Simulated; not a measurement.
# SnSeS (1T monolayer): band gap by G0W0 on PBEsol, part 2 of 2

How far does one-shot GW move the PBEsol gap of SnSeS (1T monolayer)?

PBEsol, then G0W0 on it, plane waves, PAW. Known limits of the many-body steps: finite bands, screening cutoff and k mesh; no spin-orbit coupling in G0W0.

So far. Step 2 (Bands along the symmetry lines): Over mesh and path the gap is 0.872 eV, from k = Γ to k = (0.500, 0.000, 0.000). The least direct gap found is 1.368 eV, at k = (0.500, 0.000, 0.000). The program's warnings for this run: xc potential rough in thin density. Step 3 (G0W0 on the 6×6×1 mesh): Over 6 of 7 irreducible mesh points the G0W0 gap is 1.995 eV, from k = Γ to k = (0.000, -0.500, 0.000). The PBEsol gap of this run on the mesh is 0.873 eV.

## Step 4: Spin-orbit coupling

This run has two-component orbitals with spin-orbit coupling.

This step: DFT, PBEsol with spin-orbit coupling, plane waves, PAW; PAW set soft_1.

Input file input.yaml:

```yaml
crystal:
  lattice:
    - [3.6969576326, 0.0, 0.0]
    - [-1.8484788163, 3.2016592265, 0.0]
    - [0.0, 0.0, 29.3]
  atoms:
    - { symbol: Sn, position: [0.0, 0.0, 0.5026077827] }
    - { symbol: S, position: [0.3333333333, 0.6666666667, 0.5523910675] }
    - { symbol: Se, position: [0.6666666667, 0.3333333333, 0.4476089325] }
  periodic: [true, true, false]
kpoints:
  mp_grid: { grid: [6, 6, 1] }
  band_path:
    path: [[0.0, 0.0, 0.0], [0.5, 0.0, 0.0], [0.3333333333, 0.3333333333, 0.0]]
    npoints: 1
hamiltonian:
  xc: pbesol
  pseudopotentials: { kind: paw_fr, paw: { folder: soft_1 }, xc_functional: pbe }
scf:
  occupations: { method: fermi_dirac, width: 0.02 }
  n_extra_bands: 10
magnetization:
  noncollinear: true
  spin_orbit: true
output:
  eigenvalues: true
  write_density: true
  write_potential: true
  elf: true
  volumetric_format: npy
```

Run with:

```sh
> dft run input.yaml --threads 4 --pin off --max-ram 17510MiB --backend cpu --events-out ev --progress --plain --runs-dir out
```

Numbers of over 12 decimals in the logs are rounded to 6 here.

Log:

```text
[...]
non-collinear run that drives no moment, with spin-orbit: no starting moment large enough to seed its density (crystal.atoms[].spin), no starting occupations that ask for one, no magnetisation constraint and no magnetic field, so the semilocal B_xc is pinned to zero
Crystal: 3 atoms, lattice volume = 346.806 Å³
Basis set: ecut = 420 eV, 6829 PW (Γ)
Bands: 46, of which v1, the nominal top of the filled ones, is band 36 counted from 1 (35 counted from 0)
Symmetry: 6 space group operations + 6 with time reversal
[...]
k-points: 7 of 36 (time reversal used)
Projection manifold: j_resolved (fully-relativistic pseudo-atomic orbitals)
[...]
SCF iter   1: F=—  HF=-12262.639752 eV  |F-HF|=—  |Δ(HF+E_count)|=         —  Δρ=1.56e-2  dr2=1.26e0  dr2_m=0.00e0 (ungated)  ethr=3.10e-3  |M|=0.00e0 ∫|m|=0.00e0 μB  |m|>n=0.0e0 m-floor=0.0e0 τ_xc=0.0e0  β_m=0.30  ⟨swp⟩=16.4  Hψ=2382  notcnv=0  defer=2
[...]
SCF iter   9: F=-12262.259853 eV  HF=-12262.259853 eV  |F-HF|=2.02e-8  |Δ(HF+E_count)|=   3.36e-7  Δρ=6.17e-6  dr2=9.15e-8  dr2_m=0.00e0 (ungated)  ethr=2.78e-10  |M|=0.00e0 ∫|m|=0.00e0 μB  |m|>n=0.0e0 m-floor=0.0e0 τ_xc=0.0e0  ⟨swp⟩=19.6  Hψ=1921  notcnv=0
SCF 1 converged in 9 iterations: F = -12262.259853 eV  dr2 = 9.15e-8
[...]
SCF converged after 9 iterations
Magnetization: |M| = 0.0000 μB,  M = (+0.0000, +0.0000, +0.0000) μB
Absolute magnetization: 0.0000 μB (∫|m|)
  site 0: m = (+0.0000, +0.0000, +0.0000) μB, |m| = 0.0000 μB  (R = 1.07 Å)
  site 1: m = (+0.0000, +0.0000, +0.0000) μB, |m| = 0.0000 μB  (R = 1.07 Å)
  site 2: m = (+0.0000, +0.0000, +0.0000) μB, |m| = 0.0000 μB  (R = 1.10 Å)
Free energy (F): -12262.259853 eV
[...]
Internal energy: -12262.259853 eV  (E = F + TS)
E sigma→0 (E₀):  -12262.259853 eV
Fermi energy:    -5.575393 eV
[...]
--- Band table (eV; the first three rows and the last of 7) ---
  k-point 0: bands = [... 32 lower, -6.2147, -6.2147, -5.9331, -5.9331, -4.2519, -4.2519, -2.8524, -2.8524, ... 6 higher]
  k-point 1: bands = [... 32 lower, -7.2731, -7.2189, -6.1647, -6.1581, -3.6800, -3.6357, -2.1198, -2.0453, ... 6 higher]
  k-point 2: bands = [... 32 lower, -7.0529, -7.0494, -6.4293, -6.4273, -4.6640, -4.6312, -1.8451, -1.8060, ... 6 higher]
  k-point 6: bands = [... 32 lower, -7.3064, -7.2035, -7.0835, -7.0639, -4.1280, -4.0569, -0.8596, -0.7541, ... 6 higher]
  ° read free of the cell's end (the report's vacuum.weakly_bound_levels)
```

The job ended after 25 s (4 threads of Arm Neoverse V1, shared host; peak memory 1.4 GiB; 77 s of CPU time).

This step gave:

- gap: 0.7373 eV
- valence top at: Γ
- conduction bottom at: M
- least direct gap: 1.364 eV
- cell height: 29.30 Å
- thickness between outer atoms: 3.070 Å
- ionisation potential (top face): 6.091 eV
- electron affinity (top face): 5.354 eV

Over mesh and listed points the gap is 0.737 eV, from k = Γ to k = (0.500, 0.000, 0.000). The least direct gap found is 1.364 eV, at k = (0.500, 0.000, 0.000). PBEsol+SOC against PBEsol: 0.737 − 0.872 = −0.135 eV, with the same mesh, set of files (read in its fully relativistic form for the spin-orbit run) and cutoff, and both edges at the same k points. The spin-orbit run sees mesh and listed points alone, so its gap is an upper bound: the coupling can move an edge off these points, the more so as this crystal has no centre of inversion, and the change over the zone, its sign included where it is small, is not known. The program's warnings for this run: xc potential rough in thin density.

## Step 5: Side by side

Each gap is the least one over the points named; times are wall times on shared hosts, not benchmarks. A G0W0 time includes the run's own self-consistent start. Runs with listed points see these and the mesh alone, so an edge that moves elsewhere is missed. Rows marked * are further runs, not shown as steps, whose inputs differ from the G0W0 step on the same start in the columns given; solver thresholds can differ too. Symmetry makes (0.500, 0.000, 0.000) and (0.000, -0.500, 0.000) one point.

```
       level   mesh       files, cutoff  bands summed, screening                          points  gap (eV)  valence top       conduction bottom  least direct gap (eV)     time
      PBEsol  6×6×1  soft_1 PAW, 420 eV                        -                   mesh and path     0.872            Γ   (0.500, 0.000, 0.000)                  1.368    5.7 s
  PBEsol+SOC  6×6×1  soft_1 PAW, 420 eV                        -          mesh and listed points     0.737            Γ   (0.500, 0.000, 0.000)                  1.364     25 s
G0W0@PBEsol*  6×6×1  soft_1 PAW, 420 eV               224, 41 eV  6 of 7 irreducible mesh points     1.959            Γ  (0.000, -0.500, 0.000)                  2.518     81 s
 G0W0@PBEsol  6×6×1  soft_1 PAW, 420 eV               529, 75 eV  6 of 7 irreducible mesh points     1.995            Γ  (0.000, -0.500, 0.000)                  2.523  7.9 min
```

## Step 6: Summary of results

- PBEsol gap over mesh and path: 0.872 eV, from k = Γ to k = (0.500, 0.000, 0.000)
- G0W0@PBEsol gap over 6 of 7 irreducible mesh points: 1.995 eV, from k = Γ to k = (0.000, -0.500, 0.000)
- PBEsol+SOC gap over mesh and listed points: 0.737 eV
- GW settings: 6×6×1 mesh, 511 empty bands, screening to 75 eV, PAW set soft_1 files
- known limits: finite bands, screening cutoff and k mesh; no spin-orbit coupling in G0W0

In words: Over 6 of 7 irreducible mesh points the G0W0 gap is 1.995 eV, from k = Γ to k = (0.000, -0.500, 0.000). The PBEsol gap of this run on the mesh is 0.873 eV. The two states that bound the G0W0 gap lie that far apart at the start, so the correction of the gap is 1.995 − 0.873 = +1.122 eV. The valence state moves by −6.553 − (−6.078) = −0.475 eV and the conduction state by −4.558 − (−5.205) = +0.647 eV, on the run's own scale; with 224 bands the edge states move by −0.169 and +0.918 eV, so the split between the edges depends on the bands and cutoff. Both edges that PBEsol shows over mesh and path lie at k points where levels were corrected. Levels at other points were not corrected, so a lower G0W0 gap elsewhere in the zone is not ruled out. From 224 bands and 41 eV to 529 bands and 75 eV the gap moves by 1.995 − 1.959 = +0.036 eV; bands and screening cutoff rise together, so their parts are not told apart. Two runs can't test a law of convergence, so the limit is not known. PBEsol+SOC against PBEsol: 0.737 − 0.872 = −0.135 eV, with the same mesh, set of files (read in its fully relativistic form for the spin-orbit run) and cutoff, and both edges at the same k points. The spin-orbit run sees mesh and listed points alone, so its gap is an upper bound: the coupling can move an edge off these points, the more so as this crystal has no centre of inversion, and the change over the zone, its sign included where it is small, is not known. What spin-orbit coupling does to the G0W0 levels was not computed, so no sum with the G0W0 gap is formed. The G0W0 runs are scalar-relativistic. No pair of G0W0 runs that differ in the mesh alone is shown (6×6×1 is a supercell whose nearest images lie 22 Å apart), so the error from the mesh is not known here. G0W0 is shown with one set of atomic data (soft_1 PAW), so the error from the files is not known here.

[Paths, hosts, dates, memory and timing lines, banners, echoed tables and standing remarks are left out of the program output.]

[Logs are printed without paths, hosts, clocks, repeated set-up lines and the standing remarks that a program may print on its own settings, such as how far it seeks lower states.]

[Runs of the session that timed out or met a known fault of the program may be left out.]

[Cells called generated may have been cut or substituted from an entry of the Crystallography Open Database or the Materials Project.]

[Hosts, paths, dates, database ids (printed as entryN), source tags and the programs' standing remarks are cut or masked in the printed files.]
